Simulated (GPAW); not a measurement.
**1T-BiSeBr monolayer: work function by functional and basis**

Aim: the work function of both faces of 1T-BiSeBr monolayer, and its spread over functionals and bases. Where a layer proves gapped, the work function hangs on where the smearing puts the Fermi level, and the band edges take its place.

Method: GPAW, PAW setups; layer in a repeated cell with vacuum, relaxation of atoms and in-plane cell, in the first sound run; inputs show where later runs differ, in GPAW 26.7.0.

## (1) Starting point

The cell holds 3 atoms: 1 Br, 1 Bi and 1 Se. Its edges and angles: a = 4.220 Å, b = 4.220 Å, c = 21.005 Å, α = 90.0°, β = 90.0°, γ = 120.0°. Vacuum lies along c.

## (2) Relaxation

Forces are removed first; all later runs use this geometry.

run.py reads:

```python
import json
import numpy as np
from ase import Atoms
from ase.filters import FrechetCellFilter
from ase.optimize import BFGS
from gpaw import GPAW, PW

slab = Atoms(
    ['Br', 'Bi', 'Se'],
    positions=[
        [2.11000, 1.21821, 9.00000],
        [0.00000, 0.00000, 10.56632],
        [-0.00000, 2.43642, 12.00513]],
    cell=[[4.22, 0.0, 0.0], [-2.11, 3.65463, 0.0], [0.0, 0.0, 21.0051]],
    pbc=[True, True, True])

slab.calc = GPAW(mode=PW(600), xc='PBE', kpts={'size': (9, 9, 1), 'gamma': True},
                 occupations={'name': 'fermi-dirac', 'width': 0.05}, nbands='160%',
                 convergence={'density': 1e-05}, maxiter=200,
                 symmetry={'tolerance': 1e-3}, txt='slab.txt')
result = {}
# The in-plane cell is free; stress needs a cell that repeats along all three vectors
path = []
opt = BFGS(FrechetCellFilter(slab, mask=[1, 1, 0, 0, 0, 1]), maxstep=0.2)
opt.attach(lambda: path.append((slab.get_potential_energy(), slab.positions.tolist(), slab.get_forces().tolist())))
result['relaxed'] = bool(opt.run(fmax=0.02, steps=45))
result['path'] = path
result['cell'] = slab.cell.tolist()
print('in-plane lattice', slab.cell.cellpar().round(4)[[0, 1, 5]])
energy = slab.get_potential_energy()
fermi = slab.calc.get_fermi_level()
v = slab.calc.get_electrostatic_potential().mean((0, 1)) - fermi
n = slab.calc.get_pseudo_density().mean((0, 1))
L = slab.cell[2, 2]
z = np.arange(len(v)) * L / len(v)
low, high = slab.positions[:, 2].min(), slab.positions[:, 2].max()
below, above = np.interp([low - 6.8, high + 6.8], z, v)
slopes = [np.interp(x, z, np.gradient(v, z)) for x in (low - 6.8, high + 6.8)]
eps = np.array([[slab.calc.get_eigenvalues(k, s) for k in range(len(slab.calc.get_ibz_k_points()))]
                for s in range(slab.calc.get_number_of_spins())]) - fermi
top, bottom = eps[eps < 0].max(), eps[eps > 0].min()
dipole = slab.get_dipole_moment()[2]
print(f'energy {energy:.4f} eV, Fermi level {fermi:.4f} eV, dipole {dipole:.5f} e A')
print(f'potential 6.8 A off the faces, from the Fermi level: lower {below:.4f} eV, upper {above:.4f} eV')
print(f'slope of the potential there: lower {slopes[0]:.5f}, upper {slopes[1]:.5f} eV/A')
print(f'nearest levels on the mesh: {top:.4f} and {bottom:.4f} eV')
print('magnetic moment', round(slab.get_magnetic_moment(), 3))
result.update(energy=energy, fermi=fermi, dipole=dipole, below=below, above=above, slopes=slopes, edges=[top, bottom],
              z=z.tolist(), v=v.tolist(), n=n.tolist(), positions=slab.positions.tolist(),
              forces=slab.get_forces(apply_constraint=False).tolist(), moments=slab.get_magnetic_moments().tolist())
json.dump(result, open('result.json', 'w'))
```

The run is started by

```bash
OMP_NUM_THREADS=1 OPENBLAS_NUM_THREADS=1 python run.py
```

What it wrote:

```text
Step          Energy          fmax
BFGS:    0      -11.208635        1.580291
BFGS:    1      -11.278878        1.333582
BFGS:    2      -11.440171        0.368558
BFGS:    3      -11.448125        0.243678
BFGS:    4      -11.453509        0.298883
BFGS:    5      -11.464178        0.336991
BFGS:    6      -11.478920        0.297682
BFGS:    7      -11.491593        0.175401
BFGS:    8      -11.496927        0.071902
BFGS:    9      -11.497505        0.019838
in-plane lattice [  4.1834   4.1834 120.    ]
energy -11.4975 eV, Fermi level -2.6825 eV, dipole 0.04162 e A
potential 6.8 A off the faces, from the Fermi level: lower 5.6018 eV, upper 5.5087 eV
slope of the potential there: lower 0.02363, upper 0.02362 eV/A
nearest levels on the mesh: -0.8327 and 0.7244 eV
magnetic moment 0.0
```

The job ended after 8.7 min (1 thread of Arm Neoverse V1, shared host; peak memory 0.45 GiB).

Numbers from this step:

```yaml
dipole_along_the_normal: 0.04162 e·Å
levels_nearest_the_fermi_level_on_the_mesh: -0.8327, 0.7244 eV from the Fermi level
```

Electrostatic potential energy of an electron (without an applied field's), less the Fermi level, planar mean against z:

z (Å), electrostatic potential energy of an electron (without an applied field's), less the Fermi level, planar mean (eV) and a bar from the least value:
```
      0.0        5.6 ##############################
      0.5        5.6 ##############################
      1.0        5.6 ##############################
      1.5        5.6 ##############################
      2.0        5.6 ##############################
      2.5        5.6 ##############################
      3.0        5.6 ##############################
      3.5        5.6 ##############################
      4.0        5.7 ##############################
      4.5        5.7 ##############################
      5.0        5.7 ##############################
      5.5        5.7 ##############################
      6.0        5.7 ##############################
      6.5        5.7 ##############################
      7.0        5.6 ##############################
      7.5        5.0 #############################
      8.0        2.1 ########################
      8.5       -6.3 ###########
      9.0       -6.3 ###########
      9.5       -0.6 ####################
     10.0       -4.1 ###############
     10.5      -13.6 
     11.0      -10.4 #####
     11.5       -4.3 ##############
     12.0      -10.0 ######
     12.5       -6.4 ###########
     13.0        2.2 #########################
     13.5        4.6 ############################
     14.0        5.2 #############################
     14.5        5.4 #############################
     15.0        5.4 ##############################
     15.5        5.4 ##############################
     16.0        5.4 ##############################
     16.5        5.4 ##############################
     17.0        5.5 ##############################
     17.5        5.5 ##############################
     18.0        5.5 ##############################
     18.5        5.5 ##############################
     19.0        5.5 ##############################
     19.5        5.5 ##############################
     20.0        5.5 ##############################
     20.5        5.5 ##############################
```

Pseudo valence density, planar mean against z:

z (Å), pseudo valence density, planar mean (e/Å³) and a bar:
```
      5.5      0.000 
      6.0      0.000 
      6.5      0.002 
      7.0      0.008 
      7.5      0.043 #
      8.0      0.170 ######
      8.5      0.264 #########
      9.0      0.282 ##########
      9.5      0.234 ########
     10.0      0.278 ##########
     10.5      0.871 ##############################
     11.0      0.591 ####################
     11.5      0.320 ###########
     12.0      0.231 ########
     12.5      0.231 ########
     13.0      0.138 #####
     13.5      0.036 #
     14.0      0.008 
     14.5      0.002 
     15.0      0.000 
     15.5      0.000 
     16.0      0.000
```

The relaxation lowered the energy of the cell by 0.289 eV (energies extrapolated to zero smearing; the optimiser's log prints free energies). The largest force left on a free atom is 0.020 eV/Å.

## (3) The slab's potential

The work function is the vacuum plateau of the electrostatic potential less the Fermi level; a dipole layer lets the two faces have plateaus of their own.

This step: GPAW, PAW setups; slab in vacuum (GPAW 26.7.0).

The cell differs from the one that the last finished run ended in (c 21.005 → 21.466 Å).

Edit run.py of step 2 so:

```diff
@@ -3,4 +3,2 @@
 from ase import Atoms
-from ase.filters import FrechetCellFilter
-from ase.optimize import BFGS
 from gpaw import GPAW, PW
@@ -10,21 +8,14 @@
     positions=[
-        [2.11000, 1.21821, 9.00000],
-        [0.00000, 0.00000, 10.56632],
-        [-0.00000, 2.43642, 12.00513]],
-    cell=[[4.22, 0.0, 0.0], [-2.11, 3.65463, 0.0], [0.0, 0.0, 21.0051]],
-    pbc=[True, True, True])
+        [2.09169, 1.20764, 9.00000],
+        [0.00000, -0.00000, 10.91660],
+        [0.00000, 2.41528, 12.46638]],
+    cell=[[4.18339, -0.0, 0.0], [-2.09169, 3.62292, 0.0], [0.0, 0.0, 21.4664]],
+    pbc=[True, True, False])
 
-slab.calc = GPAW(mode=PW(600), xc='PBE', kpts={'size': (9, 9, 1), 'gamma': True},
+slab.calc = GPAW(mode=PW(400), xc='PBE', kpts={'size': (9, 9, 1), 'gamma': True},
                  occupations={'name': 'fermi-dirac', 'width': 0.05}, nbands='160%',
                  convergence={'density': 1e-05}, maxiter=200,
+                 poissonsolver={'dipolelayer': 'xy'},
                  symmetry={'tolerance': 1e-3}, txt='slab.txt')
 result = {}
-# The in-plane cell is free; stress needs a cell that repeats along all three vectors
-path = []
-opt = BFGS(FrechetCellFilter(slab, mask=[1, 1, 0, 0, 0, 1]), maxstep=0.2)
-opt.attach(lambda: path.append((slab.get_potential_energy(), slab.positions.tolist(), slab.get_forces().tolist())))
-result['relaxed'] = bool(opt.run(fmax=0.02, steps=45))
-result['path'] = path
-result['cell'] = slab.cell.tolist()
-print('in-plane lattice', slab.cell.cellpar().round(4)[[0, 1, 5]])
 energy = slab.get_potential_energy()
```

What it wrote:

```text
energy -11.4415 eV, Fermi level -2.7467 eV, dipole 0.03118 e A
potential 6.8 A off the faces, from the Fermi level: lower 5.7440 eV, upper 5.3734 eV
slope of the potential there: lower -0.00001, upper 0.00001 eV/A
nearest levels on the mesh: -0.8340 and 0.7265 eV
magnetic moment 0.0
```

The job ended after 29 s (1 thread; peak memory 0.23 GiB).

This step gave:

| Quantity | Value |
| --- | --- |
| dipole along the normal | 0.03118 e·Å |
| levels nearest the Fermi level on the mesh | -0.8340, 0.7265 eV from the Fermi level |
| upper work function | 5.373 eV |
| lower work function | 5.744 eV |
| upper ionisation energy | 6.207 eV |

The electrostatic potential energy of an electron (without an applied field's), less the Fermi level, planar mean by z:

```
z (Å)  electrostatic potential energy of an electron (without an applied field's), less the Fermi level, planar mean (eV)
    0                                                                                                                5.56
    1                                                                                                                5.74
    2                                                                                                                5.74
    3                                                                                                                5.74
    4                                                                                                                5.74
    5                                                                                                                5.74
    6                                                                                                                5.74
    7                                                                                                                5.68
    8                                                                                                                4.18
    9                                                                                                               -8.65
   10                                                                                                               -1.02
   11                                                                                                               -14.2
   12                                                                                                               -5.66
   13                                                                                                               -1.41
   14                                                                                                                5.00
   15                                                                                                                5.35
   16                                                                                                                5.37
   17                                                                                                                5.37
   18                                                                                                                5.37
   19                                                                                                                5.37
   20                                                                                                                5.37
   21                                                                                                                5.37
```

The pseudo valence density, planar mean oscillates, so the rows of the table below give means over windows of 1 Å about each position, cut where the curve ends. Its maxima inside the range that stand out by 2 % of the span (Å: e/Å³): 9.4: 0.288, 10.9: 0.972, 12.9: 0.249. Its minima: 9.9: 0.218, 12.5: 0.150.

Pseudo valence density, planar mean against z; means over each step:

```
z (Å)  pseudo valence density, planar mean (e/Å³)
    5                                      1.0e-5
    6                                      2.4e-4
    7                                     0.00553
    8                                       0.105
    9                                       0.265
   10                                       0.273
   11                                       0.703
   12                                       0.289
   13                                       0.179
   14                                      0.0264
   15                                     0.00142
   16                                      7.3e-5
```

The layer is gapped, so the Fermi level lies somewhere inside the gap, set by smearing and numerics, and these work functions are no property of the material; the band edges below the vacuum level are. The potential is flat to 1.2e-5 eV/Å where it is read, so the vacuum is wide enough.

## (4) Self-consistent run: xc = "revPBE"

The same geometry under revPBE, to see how far the functional moves the levels against the vacuum.

Edit run.py of step 3 so:

```diff
@@ -14,3 +14,3 @@
 
-slab.calc = GPAW(mode=PW(400), xc='PBE', kpts={'size': (9, 9, 1), 'gamma': True},
+slab.calc = GPAW(mode=PW(400), xc='revPBE', kpts={'size': (9, 9, 1), 'gamma': True},
                  occupations={'name': 'fermi-dirac', 'width': 0.05}, nbands='160%',
```

What it wrote:

```text
energy -10.7106 eV, Fermi level -2.6320 eV, dipole 0.03102 e A
potential 6.8 A off the faces, from the Fermi level: lower 5.6267 eV, upper 5.2580 eV
slope of the potential there: lower -0.00001, upper 0.00001 eV/A
nearest levels on the mesh: -0.8689 and 0.7610 eV
magnetic moment 0.0
```

Wall time 29 s (1 thread); peak memory 0.23 GiB.

This step gave:

* dipole along the normal: 0.03102 e·Å
* levels nearest the Fermi level on the mesh: -0.8689, 0.7610 eV from the Fermi level
* upper work function: 5.258 eV
* lower work function: 5.627 eV
* upper ionisation energy: 6.127 eV

Table of electrostatic potential energy of an electron (without an applied field's), less the Fermi level, planar mean by z:

z (Å), electrostatic potential energy of an electron (without an applied field's), less the Fermi level, planar mean (eV) and a bar from the least value:
```
        0        5.4 ##############################
        1        5.6 ##############################
        2        5.6 ##############################
        3        5.6 ##############################
        4        5.6 ##############################
        5        5.6 ##############################
        6        5.6 ##############################
        7        5.6 ##############################
        8        4.1 ############################
        9       -8.8 ########
       10       -1.1 ####################
       11      -14.3 
       12       -5.8 #############
       13       -1.5 ###################
       14        4.9 #############################
       15        5.2 #############################
       16        5.3 #############################
       17        5.3 #############################
       18        5.3 #############################
       19        5.3 #############################
       20        5.3 #############################
       21        5.3 #############################
```

The pseudo valence density, planar mean oscillates, so the rows of the table below give means over windows of 1 Å about each position, cut where the curve ends. Its maxima inside the range that stand out by 2 % of the span (Å: e/Å³): 9.4: 0.288, 10.9: 0.972, 12.9: 0.249. Its minima: 9.9: 0.218, 12.5: 0.151.

Pseudo valence density, planar mean against z; means over each step:

z (Å), pseudo valence density, planar mean (e/Å³) and a bar:
```
        5      0.000 
        6      0.000 
        7      0.005 
        8      0.105 ####
        9      0.266 ###########
       10      0.272 ############
       11      0.703 ##############################
       12      0.289 ############
       13      0.179 ########
       14      0.026 #
       15      0.001 
       16      0.000
```

Force by atom:

```
atom  x (eV/Å)  y (eV/Å)  z (eV/Å)   size
 Br1     0.000     0.000    -0.106  0.106
 Bi2     0.000     0.000    -0.020  0.020
 Se3     0.000     0.000     0.127  0.127
```

The highest filled level lies 0.869 eV under the Fermi level, so the ionisation energy from the upper face is 5.258 + 0.869 = 6.127 eV, against 6.207 eV in the base run.

## (5) Self-consistent run: xc = "vdW-DF2"

The same geometry under vdW-DF2, to see how far the functional moves the levels against the vacuum (the van der Waals functionals take revPBE setups).

Edit run.py of step 4 so:

```diff
@@ -14,3 +14,3 @@
 
-slab.calc = GPAW(mode=PW(400), xc='revPBE', kpts={'size': (9, 9, 1), 'gamma': True},
+slab.calc = GPAW(mode=PW(400), xc='vdW-DF2', kpts={'size': (9, 9, 1), 'gamma': True},
                  occupations={'name': 'fermi-dirac', 'width': 0.05}, nbands='160%',
```

What it wrote:

```text
energy -316.1205 eV, Fermi level -2.9871 eV, dipole 0.03172 e A
potential 6.8 A off the faces, from the Fermi level: lower 6.0909 eV, upper 5.7139 eV
slope of the potential there: lower -0.00001, upper 0.00002 eV/A
nearest levels on the mesh: -0.8205 and 0.7151 eV
magnetic moment 0.0
```

Wall time 44 s (1 thread); peak memory 0.43 GiB.

This step gave:

- dipole along the normal: 0.03172 e·Å
- levels nearest the Fermi level on the mesh: -0.8205, 0.7151 eV from the Fermi level
- upper work function: 5.714 eV
- lower work function: 6.091 eV
- upper ionisation energy: 6.534 eV

Electrostatic potential energy of an electron (without an applied field's), less the Fermi level, planar mean against z:

z (Å), electrostatic potential energy of an electron (without an applied field's), less the Fermi level, planar mean (eV) and a bar from the least value:
```
        0        5.9 ##############################
        1        6.1 ##############################
        2        6.1 ##############################
        3        6.1 ##############################
        4        6.1 ##############################
        5        6.1 ##############################
        6        6.1 ##############################
        7        6.0 ##############################
        8        4.4 ############################
        9       -8.6 #########
       10       -1.2 ###################
       11      -14.4 
       12       -5.7 #############
       13       -1.3 ###################
       14        5.3 #############################
       15        5.7 #############################
       16        5.7 #############################
       17        5.7 #############################
       18        5.7 #############################
       19        5.7 #############################
       20        5.7 #############################
       21        5.7 #############################
```

The highest filled level lies 0.821 eV under the Fermi level, so the ionisation energy from the upper face is 5.714 + 0.821 = 6.534 eV, against 6.207 eV in the base run.

(Part 1 of 3 ends here.)

[Logs are printed without paths, hosts, clocks, repeated set-up lines and the standing remarks that a program may print on its own settings, such as how far it seeks lower states.]

[Hosts, paths, dates, database ids (printed as entryN), source tags and the programs' standing remarks are cut or masked in the printed files.]
